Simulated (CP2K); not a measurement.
Two runs for the C K edge of morpholine. Run A: CP2K XAS_TDP, all-electron GAPW, PBEh(45%), aug-cc-pVDZ, TDA, no relativity. Run B differs in one setting.

First lines with a strength over 0.0015. A:

```csv
atom,energy (eV),states,"strength, one atom"
"C1 (bonded to C, N and 2 H), 2 alike",284.35,1,0.0128
,284.99,1,0.0194
,285.30,1,0.0048
,285.69,1,0.0016
,286.01,1,0.0053
"C2 (bonded to C, O and 2 H), 2 alike",285.00,1,0.0222
,285.55,1,0.0214
,285.64,1,0.0155
,285.99,1,0.0042
,286.66,1,0.0064
```

B:

```csv
atom,energy (eV),states,"strength, one atom"
"C1 (bonded to C, N and 2 H), 2 alike",269.36,1,0.0015
,270.80,1,0.0016
,271.97,1,0.0017
,272.64,1,0.0025
,272.96,1,0.0017
"C2 (bonded to C, O and 2 H), 2 alike",270.37,1,0.0017
,270.93,1,0.0019
,271.25,1,0.0019
,271.78,1,0.0018
,272.03,2,0.0019
```

Q: Which was it: GW2X switched on, the functional, the basis, scalar relativity switched on?

The functional (functional from PBEh(45%) to PBE; the lines alone don't name the new value). A functional moves all lines by electronvolts and changes their spacings and strengths. Against PBEh(45%) in aug-cc-pVDZ, the leading lines move by -14.99 eV (C1, to 269.36) and -14.63 eV (C2, to 270.37); the strength of C1's goes from 0.0128 to 0.0015, so the two may not be the same state. The next line of C1 over the strength cut lies 1.44 eV higher, against 0.64.

Wall times of the underlying runs (CP2K, core-level spectrum, C4H9NO, 15 atoms, basis aug-cc-pVDZ), all on 2 threads of Arm Neoverse V2, shared host:

| level | wall time |
| --- | --- |
| PBEh(45%), all-electron | 88 s |
| PBE, all-electron | 41 s |

[Banner, clock and machine lines of the logs are left out without a mark of their own.]

[Logs are printed without paths, hosts, clocks, repeated set-up lines and the standing remarks that a program may print on its own settings, such as how far it seeks lower states.]

[Hosts, paths, dates, database ids (printed as entryN), source tags and the programs' standing remarks are cut or masked in the printed files.]
